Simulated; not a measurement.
**BiP (buckled honeycomb monolayer): band edges against the vacuum level**

How far do hybrids and GW move each band edge of BiP (buckled honeycomb monolayer) on an absolute scale?

Method: density functionals and G0W0, plane waves, PAW, Coulomb interaction cut off across the vacuum.

### Step 1. Starting point

The cell holds 2 atoms: 1 P and 1 Bi. Its edges and angles: a = 3.817 Å, b = 3.817 Å, c = 26.200 Å, α = 90.0°, β = 90.0°, γ = 120.0°. Vacuum lies along c.

The structure was relaxed with PBEsol. The runs that relaxed it are not among those shown. Spin-orbit coupling is left out unless a step names it. The Coulomb interaction is cut off across the vacuum.

### Step 2. PBEsol, 6×6×1 mesh

Levels along a band path, at the cheap level, show where the edges lie and whether the meshes to come will hold them.

This step: DFT, PBEsol, plane waves, PAW; PAW set soft_1.

File input.yaml:

```yaml
crystal:
  lattice:
    - [3.8173747469, 0.0, 0.0]
    - [-1.9086873734, 3.3059435066, 0.0]
    - [0.0, 0.0, 26.2]
  atoms:
    - { symbol: P, position: [0.3333333333, 0.6666666667, 0.4718319318] }
    - { symbol: Bi, position: [0.6666666667, 0.3333333333, 0.5281680682] }
  periodic: [true, true, false]
kpoints:
  mp_grid: { grid: [6, 6, 1] }
  band_path:
    path:
      - [0, 0, 0]
      - [0.5, 0, 0]
      - [0.3333333333333, 0.3333333333333, 0]
      - [0, 0, 0]
    npoints: 10
hamiltonian:
  xc: pbesol
  pseudopotentials: { kind: paw, paw: { folder: soft_1 }, xc_functional: pbe }
scf:
  occupations: { method: fermi_dirac, width: 0.02 }
  n_extra_bands: 4
output:
  eigenvalues: true
  forces: true
  stress: true
  write_density: true
  write_potential: true
  elf: true
  volumetric_format: npy
```

The run is started by

```bash
$ dft run input.yaml --threads 4 --pin off --max-ram 17510MiB --backend cpu --events-out ev --progress --plain --runs-dir out
```

Numbers of over 12 decimals in the logs are rounded to 6 here.

Log:

```text
scf.n_extra_bands = 4 over 10 filled bands (N_el = 20.0): the run solves 14 bands
Engine: dft, aarch64-unknown-linux-gnu
Pseudopotentials: kind: paw
Pseudopotential: P, paw, valence charge 5, recommended cutoff 420 eV (normal), soft_1/P.paw
Pseudopotential: Bi, paw, valence charge 15, recommended cutoff 420 eV (normal), soft_1/Bi.paw
Functional definition: PBEsol
  exchange = pbesol_x
  correlation = pbesol_c
Crystal: 2 atoms, lattice volume = 330.645 Å³
Basis set: ecut = 420 eV, 6459 PW (Γ), exchange–correlation on 54×54×360 points (8 copies of the dense FFT grid, shifted against one another)
Bands: 14, of which v1, the nominal top of the filled ones, is band 10 counted from 1 (9 counted from 0)
Symmetry: 6 space group operations
Space group: P3m1 (ITA 156), of the structure as read, at distance tolerance 6.9e-5 Å
k-points: 7 of 36 (time reversal used)
Non-local potential: P, projectors of the file, l = 0: 2, l = 1: 2, l = 2: 1
Non-local potential: Bi, projectors of the file, l = 0: 2, l = 1: 2, l = 2: 2, l = 3: 1
PAW form: soft (Blöchl's): semilocal exchange-correlation on the pseudo side does not see the compensation charge
PAW frozen core: P, regenerated for the run's functional, and the local potential with it (the file was generated under x = pbe(κ = 0.804, μ = 0.219515), c = pbe(β = 0.066725))
PAW frozen core: Bi, regenerated for the run's functional, and the local potential with it (the file was generated under x = pbe(κ = 0.804, μ = 0.219515), c = pbe(β = 0.066725))
PAW one-centre angular grid: P, 110 points (default); XC on 64 Gauss nodes
PAW one-centre angular grid: Bi, 590 points (default); XC on 64 Gauss nodes
Initial density: superposition of atomic densities (neutral atoms: chi_scale 0, normalization atom)
Initial wavefunctions: pseudopotential atomic-orbital guess
Functional: x = pbesol(κ = 0.804, μ = 0.123457), c = pbesol(β = 0.046)
SCF iter   1: F=—  HF=-12984.241106 eV  |F-HF|=—  |Δ(HF+E_count)|=         —  Δρ=1.37e-2  dr2=2.68e0  ethr=3.10e-3  ⟨swp⟩=16.0  Hψ=1130  notcnv=0
preconditioner: auto → none  [insulator: Δε(μ)=1.917 eV  Ē_g=9.124 eV  σ=0.020 eV  W_gap=1.00  n_scr=14 (ndim 8)  ℏωp=6.5 eV  f_vac=0.760  D(μ)=0.00/eV (n_scr^D=0)  ε∞_Penn≈1.5]
SCF iter   2: F=—  HF=-12986.630184 eV  |F-HF|=—  |Δ(HF+E_count)|=    2.39e0  Δρ=2.58e-2  dr2=2.77e1  ethr=3.10e-3  ⟨swp⟩=5.4  Hψ=350  notcnv=0  defer=1  recentre
SCF iter   3: F=—  HF=-12983.939244 eV  |F-HF|=—  |Δ(HF+E_count)|=    2.69e0  Δρ=7.62e-3  dr2=5.63e-1  ethr=3.10e-3  ⟨swp⟩=5.1  Hψ=383  notcnv=0
SCF iter   4: F=—  HF=-12983.856877 eV  |F-HF|=—  |Δ(HF+E_count)|=   8.24e-2  Δρ=2.01e-3  dr2=9.91e-3  ethr=2.82e-3  ⟨swp⟩=3.1  Hψ=169  notcnv=0
SCF iter   5: F=—  HF=-12983.855794 eV  |F-HF|=—  |Δ(HF+E_count)|=   1.08e-3  Δρ=5.17e-4  dr2=9.91e-4  ethr=4.96e-5  ⟨swp⟩=4.6  Hψ=288  notcnv=0
SCF iter   6: F=—  HF=-12983.855619 eV  |F-HF|=—  |Δ(HF+E_count)|=   1.75e-4  Δρ=1.98e-4  dr2=3.16e-4  ethr=4.96e-6  ⟨swp⟩=3.3  Hψ=222  notcnv=0
SCF iter   7: F=—  HF=-12983.855539 eV  |F-HF|=—  |Δ(HF+E_count)|=   8.00e-5  Δρ=6.22e-5  dr2=2.00e-5  ethr=1.58e-6  ⟨swp⟩=2.3  Hψ=147  notcnv=0
SCF iter   8: F=—  HF=-12983.855551 eV  |F-HF|=—  |Δ(HF+E_count)|=   1.24e-5  Δρ=2.04e-5  dr2=2.76e-6  ethr=1.00e-7  ⟨swp⟩=3.7  Hψ=196  notcnv=0
SCF iter   9: F=—  HF=-12983.855551 eV  |F-HF|=—  |Δ(HF+E_count)|=   4.65e-7  Δρ=8.72e-6  dr2=4.37e-7  ethr=1.38e-8  ⟨swp⟩=3.0  Hψ=202  notcnv=0
SCF iter  10: F=-12983.855551 eV  HF=-12983.855551 eV  |F-HF|=3.97e-10  |Δ(HF+E_count)|=   8.46e-8  Δρ=1.20e-6  dr2=5.60e-9  ethr=5.00e-10  ⟨swp⟩=18.9  Hψ=1036  notcnv=0
SCF 1 converged in 10 iterations: F = -12983.855551 eV  dr2 = 5.60e-9
[...]
NSCF: frozen V_eff on 31 k-points
SCF converged after 10 iterations
Free energy (F): -12983.855551 eV
Harris-Foulkes:  -12983.855551 eV  (|F-HF|=3.97e-10)
Internal energy: -12983.855551 eV  (E = F + TS)
E sigma→0 (E₀):  -12983.855551 eV
Fermi energy:    -4.437495 eV
--- Per-component energies (eV) ---
  E_band       = -374.485869
  E_kinetic    = 320.847210
  E_local      = -17435.394954  (includes V_loc(G=0)·N_el)
  E_nonlocal   = 443.637667
  E_hartree    = 8395.094132
  E_xc         = -220.459907
  E_vxc        = -189.251431  (∫ρ·V_xc dr)
  E_paw        = -11053.509725  (= ΣΔE_a)
  E_vpaw       = -304.516305  (= ΣTr[D̂ρ^β])
  E_aug_tail   = 0.000203  (compensation charges beyond the density's cutoff)
  E_ewald      = 6565.793933
  E_core_change = 0.135890  (= ΣΔE_core)
  E_smearing   = -0.000000  (= −TS)
  E_closure    = 0.000000  (closes the sum)
  Σ components = -12983.855551   (vs F -12983.855551, Δ=0.00e0)
--- Forces (eV/Å), atoms counted from 1 ---
  atom   1  P     -0.00000000     0.00000000    -0.00460116
  atom   2  Bi     0.00000000    -0.00000000     0.00458215
  max |Σ_I F_I| component: 1.90e-5 eV/Å
--- 2D stress c σ (N/m, compression-positive) ---
        0.026894      -0.000000       0.000000
       -0.000000       0.026894       0.000000
        0.000000       0.000000       0.000000
  P = ½ c Tr σ = 0.0269 N/m
--- Band table (eV; the first three rows and the last of 7) ---
  k-point 0: bands = [... 6 lower, -12.2112, -5.6716, -5.1461, -5.1461, -3.6379, -1.5156, -1.5156, -0.9890]
  k-point 1: bands = [... 6 lower, -12.2253, -7.0697, -5.6881, -5.5537, -3.1406, -1.6061 (-1.6061°), -1.0692, -0.5139]
  k-point 2: bands = [... 6 lower, -12.8427, -8.4218, -6.4661, -5.9054, -3.7068, -1.6401, -0.8085, 0.3261]
  k-point 6: bands = [... 6 lower, -14.2202, -9.0407, -7.0375, -6.9423, -3.3567, -1.4356, -0.6862, 2.1034]
  ° read free of the cell's end (the report's vacuum.weakly_bound_levels)
```

Run time: 3.1 s. Hardware: 4 threads of Arm Neoverse V1, shared host; peak memory 0.52 GiB; 11 s of CPU time.

Numbers from this step:

```
filled bands                    : 10
gap                             : 1.429 eV
valence top at                  : Γ
conduction bottom at            : k = (0.300, 0.000, 0.000)
least direct gap                : 1.508 eV
cell height                     : 26.2 Å
thickness between outer atoms   : 1.476 Å
ionisation potential (top face) : 4.450 eV
electron affinity (top face)    : 3.021 eV
```

The gap is indirect, with the least direct gap 0.08 eV higher.

Table of planar mean of the electrostatic potential energy by height above the sheet's middle:

| height above the sheet's middle (Å) | planar mean of the electrostatic potential energy (eV) |
| --- | --- |
| -7.71 | 0.695 |
| -7.28 | 0.695 |
| -6.84 | 0.695 |
| -6.40 | 0.695 |
| -6.11 | 0.695 |
| -5.68 | 0.695 |
| -5.24 | 0.695 |
| -4.80 | 0.695 |
| -4.37 | 0.694 |
| -3.93 | 0.691 |
| -3.49 | 0.682 |
| -3.06 | 0.649 |
| -2.77 | 0.591 |
| -2.33 | 0.328 |
| -1.89 | -0.597 |
| -1.46 | -3.83 |
| -1.02 | -9.52 |
| -0.58 | -11.5 |
| -0.15 | -11.2 |
| 0.15 | -12.8 |
| 0.58 | -16.2 |
| 1.02 | -15.1 |
| 1.46 | -8.96 |
| 1.89 | -3.33 |
| 2.33 | -1.57 |
| 2.77 | -0.987 |
| 3.06 | -0.837 |
| 3.49 | -0.744 |
| 3.93 | -0.712 |
| 4.37 | -0.701 |
| 4.80 | -0.697 |
| 5.24 | -0.696 |
| 5.68 | -0.696 |
| 6.11 | -0.696 |
| 6.40 | -0.696 |
| 6.84 | -0.695 |
| 7.28 | -0.695 |
| 7.71 | -0.695 |

### Step 3. r2SCAN, 9×9×1 mesh

The meta-GGA depends on the orbitals through the kinetic-energy density, which usually opens the gap somewhat.

This step: DFT, r2SCAN, plane waves, PAW; PAW set soft_1.

input.yaml, the sections that differ from step 2:

```yaml
kpoints:
  mp_grid: { grid: [9, 9, 1] }
  band_path:
    path:
      - [0.0, 0.0, 0.0]
      - [0.5, 0.0, 0.0]
      - [0.3333333333, 0.3333333333, 0.0]
      - [0.3, 0.0, 0.0]
    npoints: 1
hamiltonian:
  xc: r2scan
  pseudopotentials: { kind: paw, paw: { folder: soft_1 } }
scf:
  occupations: { method: fixed }
  n_extra_bands: 4
# crystal, output: as in step 2
```

Log:

```text
[...]
Crystal: 2 atoms, lattice volume = 330.645 Å³
Basis set: ecut = 500 eV, 8285 PW (Γ), exchange–correlation on 120×120×768 points (64 copies of the dense FFT grid, shifted against one another)
Bands: 14, of which v1, the nominal top of the filled ones, is band 10 counted from 1 (9 counted from 0)
Symmetry: 6 space group operations
[...]
k-points: 12 of 81 (time reversal used)
[...]
SCF iter   1: F=—  HF=-13172.247260 eV  |F-HF|=—  |Δ(HF+E_count)|=         —  Δρ=1.36e-2  dr2=2.58e0  dr2_τ=2.36e-2  ethr=3.10e-3  ⟨swp⟩=7.9  Hψ=1257  notcnv=0  defer=18
[...]
SCF iter   8: F=-13171.984205 eV  HF=-13171.984205 eV  |F-HF|=4.66e-8  |Δ(HF+E_count)|=   1.26e-6  Δρ=3.39e-6  dr2=8.31e-8  dr2_τ=4.75e-9  ethr=5.00e-10  ⟨swp⟩=26.2  Hψ=2782  notcnv=0
SCF 1 converged in 8 iterations: F = -13171.984205 eV  dr2 = 8.31e-8
[...]
NSCF: frozen V_eff on 4 k-points
[...]
Internal energy: -13171.984205 eV  (E = F + TS)
E sigma→0 (E₀):  -13171.984205 eV
Fermi energy:    -5.334050 eV
[...]
--- Forces (eV/Å), atoms counted from 1 ---
  atom   1  P     -0.00000000     0.00000000     0.01862708
  atom   2  Bi     0.00000000    -0.00000000    -0.01860756
  max |Σ_I F_I| component: 1.95e-5 eV/Å
--- 2D stress c σ (N/m, compression-positive) ---
        0.522235      -0.000000       0.000000
       -0.000000       0.522235       0.000000
        0.000000       0.000000       0.000000
  P = ½ c Tr σ = 0.5222 N/m
--- Band table (eV; the first three rows and the last of 12) ---
  k-point 0: bands = [... 6 lower, -12.6048, -5.8400, -5.3340, -5.3340, -3.4100, -1.4304, -1.4304, -0.8033]
  k-point 1: bands = [... 6 lower, -12.5973, -6.4784, -5.7790, -5.6168, -2.8206, -1.6252 (-1.6252°), -1.1761, -0.5880]
  k-point 2: bands = [... 6 lower, -12.7102, -7.9488, -6.1896, -5.7286, -3.3278, -1.1730 (-1.1731°), -0.7980, -0.0578]
  k-point 11: bands = [... 6 lower, -14.8185, -9.2942, -7.2484, -7.1824, -3.2432, -1.2326, -0.5044, 2.4831]
  ° read free of the cell's end (the report's vacuum.weakly_bound_levels)
[key lines of the parts left out:]
SCF converged after 8 iterations
Free energy (F): -13171.984205 eV
```

Wall time 8.1 s (4 threads); peak memory 1.1 GiB; 30 s of CPU time.

This step gave:

```
gap                             : 1.752 eV
valence top at                  : k = Γ
conduction bottom at            : k = (0.300, 0.000, 0.000)
least direct gap                : 1.924 eV
cell height                     : 26.20 Å
thickness between outer atoms   : 1.476 Å
ionisation potential (top face) : 4.566 eV
electron affinity (top face)    : 2.814 eV
```

The gap stands +0.32 eV against PBEsol.

### Step 4. HSE06, 6×6×1 mesh

The screened hybrid is the usual rung above semilocal functionals: a quarter of exact exchange, cut off beyond a few ångström.

This step: DFT, HSE06, plane waves, PAW; PAW set soft_1.

Changes to input.yaml since step 3:

```diff
@@ -10,3 +10,3 @@
 kpoints:
-  mp_grid: { grid: [9, 9, 1] }
+  mp_grid: { grid: [6, 6, 1] }
   band_path:
@@ -19,3 +19,3 @@
 hamiltonian:
-  xc: r2scan
+  xc: hse06
   pseudopotentials: { kind: paw, paw: { folder: soft_1 } }
@@ -24,9 +24,4 @@
   n_extra_bands: 4
+  convergence: { dr2_threshold: 1.0e-10 }
 output:
   eigenvalues: true
-  forces: true
-  stress: true
-  write_density: true
-  write_potential: true
-  elf: true
-  volumetric_format: npy
```

Log:

```text
[...]
davidson cushion auto → on  (no smearing: the cushion is to keep the highest requested band from converging to the state above it; pin scf.eigensolver.cushion to override)
Crystal: 2 atoms, lattice volume = 330.645 Å³
Basis set: ecut = 420 eV, 6459 PW (Γ)
Bands: 14, of which v1, the nominal top of the filled ones, is band 10 counted from 1 (9 counted from 0)
Symmetry: 6 space group operations
[...]
k-points: 7 of 36 (time reversal used)
[...]
--- Band table (eV; the first three rows and the last of 7) ---
  k-point 0: bands = [... 6 lower, -13.2441, -6.0653, -5.4949, -5.4949, -3.2956, -1.0985, -1.0985, -1.0069]
  k-point 1: bands = [... 6 lower, -13.2492, -7.5399, -6.0821, -5.9492, -2.8313, -1.2780, -0.6083, -0.4385]
  k-point 2: bands = [... 6 lower, -13.9262, -9.0694, -6.9398, -6.3216, -3.4576, -1.2520, -0.3209, 0.3773]
  k-point 6: bands = [... 6 lower, -15.6338, -9.7194, -7.6080, -7.4386, -3.0881, -1.0277, -0.2064, 2.3573]
  the weakly bound empty levels are not read free of the cell's end (exact_exchange)
[key lines of the parts left out:]
Free energy (F): -13158.432256 eV
Fermi energy:    -5.494857 eV
```

Wall time 56 s (4 threads); peak memory 1.7 GiB.

This step gave:

- gap: 2.037 eV
- valence top at: Γ
- conduction bottom at: k = (0.300, 0.000, 0.000)
- least direct gap: 2.199 eV
- ionisation potential (top face): 4.734 eV
- electron affinity (top face): 2.697 eV

The gap stands +0.61 eV against PBEsol.

### Step 5. PBE0, 6×6×1 mesh

PBE0 keeps its quarter of exact exchange at all distances, which suits crystals with ε∞ near 4 best.

This step: DFT, PBE0, plane waves, PAW; PAW set soft_1.

Changes to input.yaml since step 4:

```diff
@@ -19,3 +19,3 @@
 hamiltonian:
-  xc: hse06
+  xc: pbe0
   pseudopotentials: { kind: paw, paw: { folder: soft_1 } }
@@ -24,4 +24,7 @@
   n_extra_bands: 4
-  convergence: { dr2_threshold: 1.0e-10 }
 output:
   eigenvalues: true
+  write_density: true
+  write_potential: true
+  elf: true
+  volumetric_format: npy
```

Log:

```text
[...]
Crystal: 2 atoms, lattice volume = 330.645 Å³
Basis set: ecut = 420 eV, 6459 PW (Γ)
Bands: 14, of which v1, the nominal top of the filled ones, is band 10 counted from 1 (9 counted from 0)
Symmetry: 6 space group operations
[...]
k-points: 7 of 36 (time reversal used)
[...]
SCF iter   4: F=—  HF=-13154.424890 eV  |F-HF|=—  |Δ(HF+E_count)|=   6.20e-2  Δρ=2.69e-3  dr2=1.81e-2  ethr=6.42e-5  ⟨swp⟩=4.9  Hψ=619  notcnv=0  defer=3
[...]
--- Band table (eV; the first three rows and the last of 7) ---
  k-point 0: bands = [... 6 lower, -13.6614, -6.4423, -5.8164, -5.8164, -2.9864, -0.8203, -0.7361, -0.7361]
  k-point 1: bands = [... 6 lower, -13.6636, -7.9042, -6.4127, -6.3113, -2.5083, -0.9547, -0.2411, -0.2351]
  k-point 2: bands = [... 6 lower, -14.3387, -9.4713, -7.2885, -6.6782, -3.1388, -0.8965, 0.0598, 0.6060]
  k-point 6: bands = [... 6 lower, -16.0567, -10.1290, -7.9845, -7.8074, -2.7539, -0.6604, 0.1725, 2.6915]
  the weakly bound empty levels are not read free of the cell's end (exact_exchange)
[key lines of the parts left out:]
Free energy (F): -13155.502719 eV
Fermi energy:    -5.816432 eV
```

The job ended after 56 s (4 threads; peak memory 1.8 GiB; 3.5 min of CPU time).

This step gave:

| Property | Result |
| --- | --- |
| gap | 2.670 eV |
| valence top at | Γ |
| conduction bottom at | k = (0.300, 0.000, 0.000) |
| least direct gap | 2.830 eV |
| ionisation potential (top face) | 5.047 eV |
| electron affinity (top face) | 2.377 eV |

The gap stands +1.24 eV against PBEsol.

(Continued in part 2 of 2.)

[Paths, hosts, dates, memory and timing lines, banners, echoed tables and standing remarks are left out of the program output.]

[Logs are printed without paths, hosts, clocks, repeated set-up lines and the standing remarks that a program may print on its own settings, such as how far it seeks lower states.]

[Runs of the session that timed out or met a known fault of the program may be left out.]

[Cells called generated may have been cut or substituted from an entry of the Crystallography Open Database or the Materials Project.]

[Hosts, paths, dates, database ids (printed as entryN), source tags and the programs' standing remarks are cut or masked in the printed files.]
